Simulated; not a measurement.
## Stack of V2COS MXene under W2NCl2 MXene, shifted by a third of the diagonal in a perpendicular field

What dipole does a perpendicular field induce in the stack of V2COS MXene under W2NCl2 MXene, shifted by a third of the diagonal? A positive field points along +c.

Method: plane-wave DFT, LDA, built-in PAW.

This is a report of a sequence of runs, with most program output left out.

## Step 1: Starting point

The cell holds 10 atoms: 1 S, 2 V, 1 C, 1 O, 2 Cl, 2 W and 1 N. Cell: a = 3.033 Å, b = 3.033 Å, c = 59.023 Å, α = 90.0°, β = 90.0°, γ = 120.0°. Regions: layer 1: V2COS MXene, 5 atoms (1 S, 2 V, 1 C and 1 O); layer 2: W2NCl2 MXene, 5 atoms (2 Cl, 2 W and 1 N). Vacuum lies along c.

## Step 2: Relaxation

The starting cell is a guess, so the in-plane lattice and the atoms are relaxed first, with the slab cut off from its images along the normal.

File input.yaml:

```yaml
crystal:
  lattice:
    - [3.03303, 0.0, 0.0]
    - [-1.516515, 2.6266810304, 0.0]
    - [0.0, 0.0, 59.0229533693]
  atoms:
    - { symbol: S, position: [0.3333333333, 0.6666666667, 0.3812076271] }
    - { symbol: V, position: [0.6666666667, 0.3333333333, 0.4098900161], spin: 2.0 }
    - { symbol: C, position: [0.0, 0.0, 0.430026503] }
    - { symbol: V, position: [0.3333333333, 0.6666666667, 0.4501629899], spin: 2.0 }
    - { symbol: O, position: [0.6666666667, 0.3333333333, 0.4681334158] }
    - { symbol: Cl, position: [0.6666666667, 0.3333333333, 0.5189610995] }
    - { symbol: W, position: [0.0, 0.0, 0.5484611069], spin: 1.0 }
    - { symbol: "N", position: [0.3333333333, 0.6666666667, 0.5688767362] }
    - { symbol: W, position: [0.6666666667, 0.3333333333, 0.5892923654], spin: 1.0 }
    - { symbol: Cl, position: [0.0, 0.0, 0.6187923729] }
  periodic: [true, true, false]
magnetization:
  spin_polarized: true
kpoints:
  mp_grid: { grid: [12, 12, 1] }
hamiltonian:
  xc: lda
scf:
  occupations: { method: fermi_dirac, width: 0.05 }
  convergence: { dr2_threshold: 1.0e-09 }
relax:
  f_tol: 0.004
  max_steps: 90
  cell: {}
output:
  write_potential: true
  write_density: true
  volumetric_format: npy
```

Run with:

```
dft run input.yaml --threads 4 --pin off --max-ram 12288MiB --backend cpu --events-out ev --progress --plain --runs-dir out
```

Wall time 4.6 min (4 threads of AMD EPYC 9R14 (Zen 4), shared host); peak memory 1.5 GiB.

Relaxation path:

| step | energy less that of the first step (eV) | largest force component (eV/Å) | volume (Å³) |
| --- | --- | --- | --- |
| 1 | 0.0000 | 1.8433 | 470.22 |
| 2 | -1.1081 | 0.8268 | 446.12 |
| 3 | -1.2401 | 0.2208 | 418.67 |
| 4 | -1.3019 | 0.1301 | 432.27 |
| 5 | -1.3062 | 0.0364 | 430.27 |
| 6 | -1.3063 | 0.0269 | 430.17 |
| 7 | -1.3064 | 0.0060 | 430.07 |
| 8 | -1.3064 | 0.0001 | 430.07 |
| 9* | -1.2930 | 0.0014 | 430.07 |
| 10 | -1.2933 | 0.0005 | 429.68 |
| 11* | -1.2930 | 0.0005 | 429.68 |

Relaxation steps marked * repeat the geometry before them on a plane-wave basis chosen anew for their cell, so energy and pressure can jump there.

Forces are held to the 6 operations that the run works with; a distortion that breaks them can't arise in this run.

| cell as run | before | after | change |
| --- | --- | --- | --- |
| a (Å) | 3.033 | 2.899 | -4.4 % |
| b (Å) | 3.033 | 2.899 | -4.4 % |

The atoms that moved most (Å, along periodic axes as changes of fractional coordinates times the final cell, across vacuum about the mean position):

| atom | dx | dy | dz | length |
| --- | --- | --- | --- | --- |
| Cl10 | 0.000 | 0.000 | 0.311 | 0.311 |
| Cl6 | 0.000 | 0.000 | -0.259 | 0.259 |
| W9 | 0.000 | 0.000 | 0.222 | 0.222 |
| W7 | 0.000 | 0.000 | -0.193 | 0.193 |
| O5 | 0.000 | 0.000 | -0.141 | 0.141 |
| S1 | 0.000 | 0.000 | 0.130 | 0.130 |
| V4 | 0.000 | 0.000 | -0.085 | 0.085 |
| C3 | 0.000 | 0.000 | -0.059 | 0.059 |

This step gave:

| Quantity | Value |
| --- | --- |
| energy at zero smearing | -30114.6723 eV |

The lattice constant a goes from 3.033 to 2.899 Å.

## Step 3: Single point, field 0, start network

A sawtooth potential applies the field, turning back in the middle of the vacuum. With the dipole correction the typed value is the field outside the slab. The induced dipole is small, so the SCF threshold is tight.

The cell differs from the one that the last finished run ended in (c 59.023 → 32.204 Å).

File input.yaml:

```yaml
crystal:
  lattice:
    - [2.8993384656, 0.0, 0.0]
    - [-1.4496692328, 2.5109007654, 0.0]
    - [0.0, 0.0, 32.2036960035]
  atoms:
    - { symbol: S, position: [0.3333333333, 0.6666666667, 0.2794710271] }
    - { symbol: V, position: [0.6666666667, 0.3333333333, 0.3295663366] }
    - { symbol: C, position: [0.0, 0.0, 0.3630620599] }
    - { symbol: V, position: [0.3333333333, 0.6666666667, 0.3991772479] }
    - { symbol: O, position: [0.6666666667, 0.3333333333, 0.4303678754] }
    - { symbol: Cl, position: [0.6666666667, 0.3333333333, 0.5198629596] }
    - { symbol: W, position: [0.0, 0.0, 0.5759647837] }
    - { symbol: "N", position: [0.3333333333, 0.6666666667, 0.6201135773] }
    - { symbol: W, position: [0.6666666667, 0.3333333333, 0.6636868793] }
    - { symbol: Cl, position: [0.0, 0.0, 0.7205289729] }
kpoints:
  mp_grid: { grid: [18, 18, 1] }
  band_path:
    path: [[0, 0, 0], [0.5, 0, 0], [0.33333333, 0.33333333, 0], [0, 0, 0]]
    npoints: 16
hamiltonian:
  xc: lda
scf:
  occupations: { method: fermi_dirac, width: 0.05 }
  convergence: { dr2_threshold: 1.0e-10 }
efield:
  axis: 3
  dipole_correction: true
  ramp_position: 0.97
  ramp_width: 0.06
  amplitude: 0
output:
  dos: { projected: true, e_range: [-6, 5] }
  bader: true
  write_potential: true
  write_density: true
  volumetric_format: npy
  elf: true
```

It took 29 s on 4 threads; peak memory 1 GiB; 1.9 min of CPU time.

Numbers from this step:

- energy at zero smearing: -30114.6840 eV
- work function, upper face: 4.058 eV
- work function, lower face: 5.462 eV
- dipole along the normal: 0.05648 e·Å
- step between the vacuum levels: -1.404 eV

Running mean over a fixed 2.5 Å (it still follows the layers) of the planar mean; the ramp of the sawtooth is left out. Table of electron's electrostatic potential energy less the Fermi level by z:

| z (Å) | electron's electrostatic potential energy less the Fermi level (eV) |
| --- | --- |
| 4 | 5.46 |
| 5 | 5.46 |
| 6 | 5.43 |
| 7 | 4.70 |
| 8 | -0.656 |
| 9 | -5.82 |
| 10 | -9.95 |
| 11 | -10.6 |
| 12 | -11.5 |
| 13 | -10.1 |
| 14 | -4.22 |
| 15 | 0.799 |
| 16 | -2.87 |
| 17 | -8.75 |
| 18 | -13.9 |
| 19 | -13.9 |
| 20 | -12.4 |
| 21 | -13.9 |
| 22 | -13.8 |
| 23 | -8.22 |
| 24 | -3.09 |
| 25 | 2.82 |
| 26 | 4.01 |
| 27 | 4.06 |
| 28 | 4.06 |

The density of states has structure finer than the step of the table below, so its rows give means over 0.25 eV, whole bins alone (the curve runs from -6 to 1.99 eV). Peaks (eV: height): -2.690: 12.2, 0.670: 12.7, 0.920: 14.5, 1.310: 12.2, 1.420: 16.0, 1.500: 17.7, 1.720: 11.9.

Table of density of states by energy, zero at the Fermi level; means over each step:

| energy (eV) | density of states (states/eV a cell) |
| --- | --- |
| -5.75 | 8.46 |
| -5.50 | 8.11 |
| -5.25 | 6.96 |
| -5.00 | 5.77 |
| -4.75 | 7.10 |
| -4.50 | 6.50 |
| -4.25 | 4.77 |
| -4.00 | 5.50 |
| -3.75 | 7.13 |
| -3.50 | 7.21 |
| -3.25 | 5.16 |
| -3.00 | 3.54 |
| -2.75 | 4.47 |
| -2.50 | 3.58 |
| -2.25 | 4.37 |
| -2.00 | 3.14 |
| -1.75 | 3.79 |
| -1.50 | 2.71 |
| -1.25 | 2.99 |
| -1.00 | 4.73 |
| -0.75 | 3.94 |
| -0.50 | 4.20 |
| -0.25 | 4.24 |
| 0.00 | 3.98 |
| 0.25 | 4.27 |
| 0.50 | 4.77 |
| 0.75 | 8.20 |
| 1.00 | 7.64 |
| 1.25 | 6.42 |
| 1.50 | 11.8 |
| 1.75 | 9.45 |

Projected DOS per atom over height of the atomic layer and energy from the Fermi level. Layers: S V C V O Cl W N W Cl from below.

Ten even steps from '0' (0.04 states/eV) to '9' (3.46 states/eV), each cell a mean:
```
1916102020
1707005050
0203003030
0509002020
0203002010
0102002020
0101003030
0102001020
1101002020
0100001010
1100001020
2100002020
4110100000
2100000000
2211211011
2221321002
2221210001
1111210001
1223510001
1112310001
2131321312
1011331313
```
Columns: height of the atomic layer (Å) from 9 to 23.2 (not evenly spaced); rows upwards: energy from the Fermi level (eV) from -5.96 to 1.96.

Electronic bands along the path, in eV, zero at the Fermi level:

| point | band 41 | band 42 | band 43 | band 44 | band 45 | band 46 | band 47 | band 48 |
| --- | --- | --- | --- | --- | --- | --- | --- | --- |
| Γ | -1.20 | -1.13 | -0.80 | -0.80 | -0.12 | -0.12 | 0.01 | 0.47 |
| halfway | -2.06 | -1.24 | -1.20 | -0.87 | -0.33 | 0.27 | 0.32 | 0.64 |
| M | -2.50 | -1.50 | -1.14 | 0.63 | 0.93 | 1.09 | 1.44 | 1.53 |
| halfway | -2.84 | -1.58 | -0.47 | 0.68 | 0.73 | 0.80 | 0.87 | 1.50 |
| K | -1.31 | -0.64 | -0.42 | -0.38 | 0.20 | 0.40 | 1.03 | 1.39 |
| halfway | -2.33 | -2.06 | -1.33 | -0.52 | -0.48 | -0.10 | 0.92 | 1.25 |
| Γ | -1.20 | -1.13 | -0.80 | -0.80 | -0.12 | -0.12 | 0.01 | 0.47 |

Valence density in the ca plane at fractional y = 0.333, with atoms of V and O and Cl and W within 0.2 Å of it. It is the smooth field of the valence electrons, not physical close to the nuclei.

Ten steps, logarithmic in the rise over the least value, from '0' (0.0 e/Å³) to '9' (6.8 e/Å³), each cell a mean:
```
54333456542124666544443334578643433210000000
74323579863135666643332234799863322100000000
84323589963236646643332235899973221100000000
74333478852135666643333234799863322100000000
54433456531124566544443334577644443210000000
44444433210012344345654444444434554310000000
45555532110001223346654554433334554310000000
44444443321012344345554444445434554210000000
```
Columns run along c (16.0 Å, from fractional 0.35 to 0.85 of the cell), rows up along a (2.9 Å). Atoms in or near the plane, at fractional coordinates: O at (0.43, 0.67), Cl at (0.52, 0.67), W at (0.66, 0.67).

Electrostatic potential energy in the ca plane at fractional y = 0.333, with atoms of V and O and Cl and W within 0.2 Å of it. With pseudopotentials it is smooth inside the atoms' cores, unlike the true potential.

Ten even steps from '0' (-51 eV) to '9' (10 eV), each cell a mean:
```
68988887899998645788788998522378899999999999
47999841379996201588899987200048999999999999
47999830169995000489999986100038999999999999
47999852489997212588889987200158999999999999
78888887899998656887778998633478889999999999
88876689999999988886567888877888878999999999
88875679999999999875457888888888778999999999
88887789999999988886567888877788888999999999
```
Columns run along c (16.0 Å, from fractional 0.35 to 0.85 of the cell; values clipped at the 3rd and 97th percentile), rows up along a (2.9 Å). Atoms in or near the plane, at fractional coordinates: O at (0.43, 0.67), Cl at (0.52, 0.67), W at (0.66, 0.67).

ELF in the ca plane at fractional y = 0.333, with atoms of V and O and Cl and W within 0.2 Å of it. It is the smooth field of the valence electrons, not physical close to the nuclei.

Ten even steps from '0' (0.00) to '9' (0.87), each cell a mean:
```
00000002356632453243125898402899985233223225
00000000012215886222148789614997786334211257
00000000001116887211158559714995487344211266
00000000123324886222148889613998886333211247
00000012467642342353114787302799984233234324
00000125788873124773111232000245542343247632
00000136899885336873221000000011112453257743
00000025788873123673111343100367642243246532
```
Columns run along c (16.0 Å, from fractional 0.17 to 0.66 of the cell), rows up along a (2.9 Å). Atoms in or near the plane, at fractional coordinates: V at (0.33, 0.67), O at (0.43, 0.67), Cl at (0.52, 0.67).

The work function of the upper face is 4.06 eV.

## Step 4: Single point, field 0.1 V/Å

Changes to input.yaml since step 3:

```diff
@@ -29,8 +29,6 @@
   dipole_correction: true
-  ramp_position: 0.97
-  ramp_width: 0.06
-  amplitude: 0
+  ramp_position: 0.9603
+  ramp_width: 0.0786
+  amplitude: 0.1
 output:
-  dos: { projected: true, e_range: [-6, 5] }
-  bader: true
   write_potential: true
@@ -38,2 +36 @@
   volumetric_format: npy
-  elf: true
```

Run time: 17 s. Hardware: 4 threads; peak memory 0.98 GiB; 68 s of CPU time.

The dipole is 0.122 e·Å, 0.0654 e·Å from its value without field.

## Step 5: Atoms held, field -0.1 V/Å

Changes to input.yaml since step 4:

```diff
@@ -31,3 +31,3 @@
   ramp_width: 0.0786
-  amplitude: 0.1
+  amplitude: -0.1
 output:
```

Wall time 18 s (4 threads); peak memory 0.96 GiB.

The dipole is -0.00894 e·Å, -0.0654 e·Å from its value without field.

## Step 6: Single point, field 0.5 V/Å

Changes to input.yaml since step 5:

```diff
@@ -29,5 +29,5 @@
   dipole_correction: true
-  ramp_position: 0.9603
-  ramp_width: 0.0786
-  amplitude: -0.1
+  ramp_position: 0.9095
+  ramp_width: 0.18
+  amplitude: 0.5
 output:
```

It took 18 s on 4 threads; peak memory 0.98 GiB; 68 s of CPU time.

The dipole is 0.383 e·Å, 0.327 e·Å from its value without field.

## Step 7: Atoms held, field -0.3 V/Å

Changes to input.yaml since step 6:

```diff
@@ -29,6 +29,8 @@
   dipole_correction: true
-  ramp_position: 0.9095
-  ramp_width: 0.18
-  amplitude: 0.5
+  ramp_position: 0.958
+  ramp_width: 0.083
+  amplitude: -0.3
 output:
+  dos: { projected: true, e_range: [-6, 5] }
+  bader: true
   write_potential: true
@@ -36 +38,2 @@
   volumetric_format: npy
+  elf: true
```

Run time: 32 s. Hardware: 4 threads; peak memory 1 GiB; 2.1 min of CPU time.

The dipole is -0.140 e·Å, -0.196 e·Å from its value without field.

## Step 8: Response, atoms held

This step: plane-wave DFT, LDA, built-in PAW; response to a field along the normal, atoms held.

The dipoles give the slope, and the difference of two potentials shows where the field is screened.

This step gave:

```
equivalent conductor thickness p/(ε₀AE) : 16.26 Å
distance between the outer atoms        : 14.20 Å
```

Table of dipole of the cell by applied field:

| applied field (V/Å) | dipole of the cell (e·Å) |
| --- | --- |
| -0.300 | -0.140 |
| -0.100 | -0.00894 |
| 0.000 | 0.0565 |
| 0.100 | 0.122 |
| 0.500 | 0.383 |

Local field over the applied field, running mean. From the potentials at -0.1 and 0.1 V/Å; running mean over 2.5 Å. Local field over applied field against z:

z (Å), local field over applied field and a bar from the least value:
```
        5      0.997 ##############################
        6      0.970 #############################
        7      0.808 ########################
        8      0.468 ##############
        9      0.143 ####
       10      0.026 #
       11      0.017 #
       12      0.005 
       13      0.000 
       14     -0.004 
       15     -0.002 
       16     -0.002 
       17     -0.001 
       18      0.002 
       19      0.002 
       20     -0.004 
       21      0.019 #
       22      0.039 #
       23      0.132 ####
       24      0.411 ############
       25      0.767 #######################
       26      0.958 #############################
       27      0.995 ##############################
       28      0.999 ##############################
```

Electrons, planar mean, per unit field. Induced electron density against z:

z (Å), induced electron density (e/Å³ per V/Å) and a bar from the least value:
```
      4.5    0.00000 ###############
      5.0    0.00001 ###############
      5.5    0.00004 ###############
      6.0    0.00013 ################
      6.5    0.00041 #################
      7.0    0.00111 ####################
      7.5    0.00251 #########################
      8.0    0.00367 ##############################
      8.5    0.00197 #######################
      9.0    0.00102 ###################
      9.5    0.00038 #################
     10.0   -0.00083 ############
     10.5    0.00049 #################
     11.0   -0.00006 ###############
     11.5    0.00013 ################
     12.0   -0.00008 ###############
     12.5    0.00002 ###############
     13.0    0.00016 ################
     13.5   -0.00005 ###############
     14.0   -0.00004 ###############
     14.5    0.00004 ###############
     15.0    0.00001 ###############
     15.5   -0.00002 ###############
     16.0   -0.00003 ###############
     16.5    0.00001 ###############
     17.0    0.00000 ###############
     17.5    0.00001 ###############
     18.0    0.00002 ###############
     18.5   -0.00016 ##############
     19.0    0.00003 ###############
     19.5    0.00011 ################
     20.0    0.00015 ################
     20.5    0.00005 ###############
     21.0   -0.00009 ###############
     21.5   -0.00102 ###########
     22.0   -0.00010 ###############
     22.5    0.00089 ###################
     23.0   -0.00044 #############
     23.5   -0.00160 #########
     24.0   -0.00373 
     24.5   -0.00294 ###
     25.0   -0.00140 #########
     25.5   -0.00054 #############
     26.0   -0.00019 ##############
     26.5   -0.00007 ###############
     27.0   -0.00002 ###############
     27.5   -0.00001 ###############
     28.0    0.00000 ###############
```

By hand: between -0.1 and 0.1 V/Å the dipole changes by 0.1308 e·Å, a slope of 0.6540 e·Å²/V. A perfect conductor of thickness t has p = ε₀AEt, so t = 180.95 × 0.6540 / 7.280 = 16.26 Å (e/ε₀ = 180.95 V·Å, A in Å²).

The induced dipole is that of a conductor 16.26 Å thick.

## Step 9: Relaxing in the field, field 0.1 V/Å

This step: plane-wave DFT, LDA, built-in PAW.

Now the atoms may follow the field. A weak field makes forces of meV/Å to tens of meV/Å, so the force tolerance is set well below the usual one.

Changes to input.yaml since step 7:

```diff
@@ -17,6 +17,3 @@
 kpoints:
-  mp_grid: { grid: [18, 18, 1] }
-  band_path:
-    path: [[0, 0, 0], [0.5, 0, 0], [0.33333333, 0.33333333, 0], [0, 0, 0]]
-    npoints: 16
+  mp_grid: { grid: [12, 12, 1] }
 hamiltonian:
@@ -29,8 +26,9 @@
   dipole_correction: true
-  ramp_position: 0.958
-  ramp_width: 0.083
-  amplitude: -0.3
+  ramp_position: 0.9603
+  ramp_width: 0.0786
+  amplitude: 0.1
+relax:
+  f_tol: 0.001
+  max_steps: 60
 output:
-  dos: { projected: true, e_range: [-6, 5] }
-  bader: true
   write_potential: true
@@ -38,2 +36 @@
   volumetric_format: npy
-  elf: true
```

Run time: 13 s. Hardware: 4 threads; peak memory 0.74 GiB; 48 s of CPU time.

No atom moved by 0.005 Å in the relaxation.

This step gave:

```
energy at zero smearing : -30114.6811 eV
dipole along the normal : 0.1217 e·Å
```

The relaxation took 3 steps and lowered the energy by 1.3e-5 eV; the largest force on the free atoms ends at 5.2e-4 eV/Å.

The dipole is 0.122 e·Å, 0.0652 e·Å from its value without field.

## Step 10: Field on, atoms free, field -0.1 V/Å

The opposite sign, again from the field-free geometry; the difference of the two cancels what relaxes without a field.

Changes to input.yaml since step 9:

```diff
@@ -28,3 +28,3 @@
   ramp_width: 0.0786
-  amplitude: 0.1
+  amplitude: -0.1
 relax:
```

Elapsed: 13 s, on 4 threads; peak memory 0.74 GiB.

Hardly anything moved in the relaxation; the energy changed by under 0.2 meV an atom.

Numbers from this step:

| Item | Value |
| --- | --- |
| energy at zero smearing | -30114.6700 eV |
| dipole along the normal | -0.009686 e·Å |

The relaxation took 3 steps and lowered the energy by 1.4e-5 eV; the largest force on the free atoms ends at 5.2e-4 eV/Å.

The dipole is -0.00969 e·Å, -0.0662 e·Å from its value without field.

(Part 1 of 2 ends here.)

[Logs are printed without paths, hosts, clocks, repeated set-up lines and the standing remarks that a program may print on its own settings, such as how far it seeks lower states.]

[Hosts, paths, dates, database ids (printed as entryN), source tags and the programs' standing remarks are cut or masked in the printed files.]

[Maps of the electrostatic potential energy from the program leave out the sawtooth potential of an applied field or a dipole correction, so their vacuum need not be flat; planar profiles and work functions include it.]

[The density of states shown here was stored with 400 of the rows of the run's finer table, so its peaks can read low, often by over a quarter, or be missed, and its means over a window can be off by a tenth or more.]
